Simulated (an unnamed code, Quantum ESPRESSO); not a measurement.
# 1T-PdS2, 1 layer: simulated STM images, part 2 of 2

Aim: filled- and empty-state images of 1T-PdS2, 1 layer in the Tersoff-Hamann picture.

Quantum ESPRESSO 7.5; plane-wave DFT, PBE, GBRV ultrasoft pseudopotentials; geometry and cross-check by the unnamed code with PAW datasets.

So far. Step 2 (Relaxation with the unnamed code): The relaxation lowers the energy by 88 meV an atom. Step 4 (Electrostatic potential): The vacuum is flat to 0.1 meV/Å, so its level is well defined. Inside the slab the curve depends on the local part of the pseudopotentials; only the vacuum level has a meaning of its own.

### Step 9. Image for the window 0 to 2.2 eV

The input, ildos3.in:

```
&inputpp
  prefix = 'nscf'
  outdir = './out'
  filplot = 'ildos3.dat'
  plot_num = 10
  emin = -1.5225
  emax = 0.6775
/
```

Run with:

```bash
$ OMP_NUM_THREADS=1 mpirun -n 2 pp.x -in ildos3.in > ildos3.out
```

Numbers from this step:

| Item | Value |
| --- | --- |
| corrugation, 0 to 2.2 eV, current set at 2.5 Å | 0.4206 Å |
| corrugation, 0 to 2.2 eV, current set at 3.5 Å | 0.2544 Å |
| decay constant κ of the states from 0 to 2.2 eV (the density falls as exp(−2κz)) | 1.273 Å⁻¹ |

Window 0 to 2.2 eV. The planar mean of the window's density by height over the top atom:

| height over the top atom (Å) | planar mean of the window's density (e/Å³) |
| --- | --- |
| 1.50 | 0.00770 |
| 1.70 | 0.00468 |
| 1.90 | 0.00284 |
| 2.10 | 0.00172 |
| 2.30 | 0.00104 |
| 2.50 | 6.3e-4 |
| 2.70 | 3.8e-4 |
| 2.90 | 2.3e-4 |
| 3.10 | 1.4e-4 |
| 3.30 | 8.4e-5 |
| 3.50 | 5.0e-5 |
| 3.70 | 3.0e-5 |
| 3.90 | 1.8e-5 |
| 4.10 | 1.1e-5 |
| 4.30 | 6.4e-6 |
| 4.50 | 3.9e-6 |
| 4.70 | 2.4e-6 |
| 4.90 | 1.4e-6 |

Tip height over the top atom over a1 and a2. Window 0 to 2.2 eV about the Fermi level; constant current, set by the mean density at 2.5 Å.

Values in Å, 12 rows by 16 columns, each cell a mean:
```
2.30 2.34 2.40 2.46 2.51 2.55 2.58 2.59 2.59 2.57 2.54 2.49 2.44 2.38 2.32 2.29
2.36 2.42 2.49 2.54 2.59 2.62 2.64 2.64 2.63 2.60 2.56 2.50 2.44 2.38 2.33 2.32
2.43 2.50 2.56 2.61 2.65 2.67 2.67 2.67 2.64 2.61 2.56 2.50 2.43 2.38 2.35 2.38
2.50 2.56 2.62 2.65 2.68 2.69 2.69 2.67 2.64 2.59 2.54 2.47 2.41 2.38 2.39 2.44
2.54 2.59 2.64 2.67 2.68 2.69 2.67 2.65 2.61 2.56 2.49 2.43 2.39 2.38 2.42 2.48
2.56 2.60 2.64 2.66 2.66 2.66 2.64 2.60 2.55 2.50 2.44 2.39 2.37 2.39 2.44 2.50
2.55 2.59 2.61 2.62 2.62 2.60 2.57 2.53 2.48 2.42 2.38 2.35 2.36 2.39 2.45 2.50
2.52 2.54 2.56 2.56 2.55 2.53 2.50 2.45 2.41 2.36 2.33 2.33 2.35 2.39 2.44 2.48
2.47 2.48 2.49 2.48 2.47 2.45 2.42 2.39 2.36 2.34 2.33 2.34 2.36 2.39 2.42 2.45
2.39 2.39 2.39 2.39 2.39 2.39 2.39 2.38 2.38 2.38 2.38 2.38 2.38 2.38 2.38 2.39
2.32 2.32 2.33 2.35 2.37 2.40 2.42 2.44 2.45 2.45 2.44 2.42 2.40 2.38 2.35 2.33
2.28 2.29 2.33 2.38 2.43 2.47 2.50 2.52 2.52 2.52 2.50 2.47 2.42 2.37 2.33 2.29
```
Columns: a1 from 0 to 0.969; rows upwards: a2 from 0 to 0.969.

### Step 10. The same in the unnamed code

As a check, the same structure is run in the unnamed code.

Level of this step: plane-wave DFT, PBE, unnamed-code PAW (unnamed code).

The input, input.yaml:

```yaml
crystal:
  lattice:
    - [3.55, 0.0, 0.0]
    - [-1.775, 3.0743901834, 0.0]
    - [0.0, 0.0, 18.1782632225]
  atoms:
    - { symbol: S, position: [0.6666666667, 0.3333333333, 0.4316704275] }
    - { symbol: Pd, position: [0.0, 0.0, 0.5] }
    - { symbol: S, position: [0.3333333333, 0.6666666667, 0.5683295725] }
kpoints:
  mp_grid: { grid: [24, 24, 1] }
hamiltonian:
  xc: pbe
scf:
  occupations: { method: fermi_dirac, width: 0.05 }
  convergence: { dr2_threshold: 1.0e-08 }
output:
  band_densities:
    - { e_range: [-1.0, 0.0] }
    - { e_range: [0.0, 1.0] }
    - { e_range: [-0.3, 0.0] }
    - { e_range: [0.0, 2.2] }
  write_potential: true
  write_density: true
  volumetric_format: npy
```

Run with:

```bash
$ dft run input.yaml --threads 2 --pin off --max-ram 4096MiB --backend cpu --events-out ev --progress --plain --runs-dir out
```

Run time: 10 s. Hardware: 2 threads; peak memory 0.55 GiB; 20 s of CPU time.

Numbers from this step:

```
free energy                                                                      : -8777.5108 eV
Fermi energy                                                                     : -1.439 eV
corrugation, -1 to 0 eV, current set at 2.5 Å                                    : 0.5671 Å
corrugation, -1 to 0 eV, current set at 3.5 Å                                    : 0.2195 Å
decay constant κ of the states from -1 to 0 eV (the density falls as exp(−2κz))  : 1.335 Å⁻¹
apparent barrier height (κ/0.512)², -1 to 0 eV                                   : 6.788 eV
corrugation, 0 to 1 eV, current set at 2.5 Å                                     : 0.2988 Å
corrugation, 0 to 1 eV, current set at 3.5 Å                                     : 0.1203 Å
decay constant κ of the states from 0 to 1 eV (the density falls as exp(−2κz))   : 1.255 Å⁻¹
apparent barrier height (κ/0.512)², 0 to 1 eV                                    : 6.003 eV
corrugation, 0 to 2.2 eV, current set at 2.5 Å                                   : 0.4208 Å
corrugation, 0 to 2.2 eV, current set at 3.5 Å                                   : 0.2110 Å
decay constant κ of the states from 0 to 2.2 eV (the density falls as exp(−2κz)) : 1.282 Å⁻¹
apparent barrier height (κ/0.512)², 0 to 2.2 eV                                  : 6.259 eV
```

Tip height over the top atom over a1 and a2. Window -1 to 0 eV about the Fermi level; constant current, set by the mean density at 2.5 Å.

Ten even steps from '0' (2.16 Å) to '9' (2.73 Å):
```
001234566777777665432100
012345677788877765432100
123456778888887765432111
234567888999888765432111
345678899999988765432222
456788999999988765432223
567789999999987765432234
567889999999887654332334
677899999999877654322345
678899999998876543323345
678899999988765443223445
678889998887665432223456
677888888776654322223456
677788877765543222223455
667777776654432222223445
566666665544322212223445
555555554433222222223344
444444443332222222223334
333333333222222222222333
222222222233333333322222
111112223334444443332221
000112233444555444332211
000112344555665554432110
000123455666666655432100
```
Columns: a1 from 0 to 0.958; rows upwards: a2 from 0 to 0.958.

Tip height over the top atom over a1 and a2. Window -1 to 0 eV about the Fermi level; constant current, set by the mean density at 3.5 Å.

Values in Å, 12 rows by 16 columns, each cell a mean:
```
3.41 3.42 3.45 3.48 3.51 3.53 3.54 3.55 3.55 3.54 3.52 3.50 3.47 3.44 3.41 3.40
3.43 3.46 3.49 3.52 3.55 3.57 3.58 3.58 3.57 3.56 3.53 3.50 3.47 3.44 3.42 3.42
3.47 3.50 3.53 3.56 3.59 3.60 3.61 3.60 3.58 3.56 3.53 3.50 3.46 3.44 3.43 3.44
3.50 3.53 3.56 3.59 3.61 3.61 3.61 3.60 3.58 3.55 3.52 3.49 3.46 3.44 3.45 3.47
3.52 3.55 3.58 3.60 3.61 3.61 3.60 3.59 3.56 3.53 3.50 3.47 3.45 3.45 3.46 3.49
3.53 3.56 3.58 3.59 3.60 3.59 3.58 3.56 3.53 3.50 3.47 3.45 3.45 3.45 3.47 3.50
3.53 3.54 3.56 3.57 3.56 3.56 3.54 3.52 3.49 3.47 3.45 3.44 3.44 3.45 3.48 3.50
3.51 3.52 3.53 3.53 3.52 3.51 3.50 3.48 3.46 3.45 3.44 3.43 3.44 3.45 3.47 3.49
3.48 3.48 3.48 3.48 3.48 3.47 3.46 3.45 3.44 3.44 3.44 3.44 3.44 3.45 3.46 3.47
3.44 3.44 3.44 3.44 3.44 3.45 3.45 3.45 3.45 3.45 3.45 3.45 3.45 3.45 3.44 3.44
3.41 3.41 3.42 3.43 3.44 3.45 3.46 3.47 3.48 3.48 3.48 3.47 3.45 3.44 3.43 3.42
3.40 3.40 3.42 3.44 3.46 3.48 3.50 3.51 3.52 3.51 3.50 3.48 3.46 3.44 3.42 3.40
```
Columns: a1 from 0 to 0.958; rows upwards: a2 from 0 to 0.958.

### Step 11. Ground state, with ecutwfc = 50, ecutrho = 250, smearing = mv and degauss = 0.05

How much does a setting matter? One run is repeated with a change.

Level of this step: plane-wave DFT, PBE, GBRV ultrasoft pseudopotentials (Quantum ESPRESSO 7.5).

The input, scf.w0.in:

```
&control
  prefix = 'scf.w0'
  outdir = './out'
  pseudo_dir = './pseudo'
  calculation = 'scf'
  tprnfor = .true.
/
&system
  ibrav = 0
  nat = 3
  ntyp = 2
  ecutwfc = 50
  ecutrho = 250
  occupations = 'smearing'
  smearing = 'mv'
  degauss = 0.05
/
&electrons
  conv_thr = 1e-07
  mixing_beta = 0.4
  electron_maxstep = 120
  mixing_mode = 'local-TF'
/
ATOMIC_SPECIES
  S   32.0600  s_pbe_v1.4.uspp.F.UPF
  Pd  106.4200  pd_pbe_v1.4.uspp.F.UPF
CELL_PARAMETERS angstrom
  3.54999999997993 0.00000000000000 0.00000000000000
  -1.77499999998997 3.07439018341738 0.00000000000000
  0.00000000000000 0.00000000000000 18.17826322250000
ATOMIC_POSITIONS crystal
  S   0.666666666667 0.333333333333 0.431670427497
  Pd  -0.000000000000 0.000000000000 0.500000000000
  S   0.333333333333 0.666666666667 0.568329572503
K_POINTS automatic
  12 12 1 0 0 0
```

Run with:

```bash
$ OMP_NUM_THREADS=1 mpirun -n 2 pw.x -nk 2 -in scf.w0.in > scf.w0.out
```

The changed values were drawn from a wide range, not chosen for quality; the comparison shows what they did here together.

Beside the run it was changed from:

| quantity | this run | unchanged run | difference |
| --- | --- | --- | --- |
| free energy (eV) | -3359.566 | -3359.694 | 0.13 |
| SCF iterations | 13 | 13 |  |

The free energy moves by +43 meV an atom.

### Step 12. Outcome

- corrugation, -1 to 0 eV, current set at 2.5 Å: 0.57 Å
- corrugation, -1 to 0 eV, current set at 3.5 Å: 0.23 Å
- corrugation, 0 to 1 eV, current set at 2.5 Å: 0.31 Å
- corrugation, 0 to 1 eV, current set at 3.5 Å: 0.17 Å
- corrugation, 0 to 2.2 eV, current set at 2.5 Å: 0.42 Å
- corrugation, 0 to 2.2 eV, current set at 3.5 Å: 0.25 Å

The largest range of heights, 0.57 Å, belongs to the window -1 to 0 eV. For filled states (-1 to 0 eV) the brightest point lies 0.1 Å, in the plane, from a top S atom, and the map's contrast (largest over least) is 3.7. For empty states (0 to 1 eV) the brightest point lies 0.1 Å, in the plane, from a top S atom, and the map's contrast (largest over least) is 2.0. A free electron at the Fermi level would decay with κ = 0.512 √5.74 = 1.23 1/Å; the first window decays with 1.31 1/Å, as deeper states and momentum along the surface both add to κ. Corrugations from the two codes differ by at most 0.05 Å. The images are Tersoff-Hamann maps for an s-wave tip at heights below those of a real microscope, with no tip-induced band bending. The Fermi level lies inside the gap, where the smearing puts it; windows count from there.

[Logs are printed without paths, hosts, clocks, repeated set-up lines and the standing remarks that a program may print on its own settings, such as how far it seeks lower states.]

[Hosts, paths, dates, database ids (printed as entryN), source tags and the programs' standing remarks are cut or masked in the printed files.]

[Maps of the electrostatic potential energy from the unnamed code leave out the sawtooth potential of an applied field or a dipole correction, so their vacuum need not be flat; planar profiles and work functions include it.]
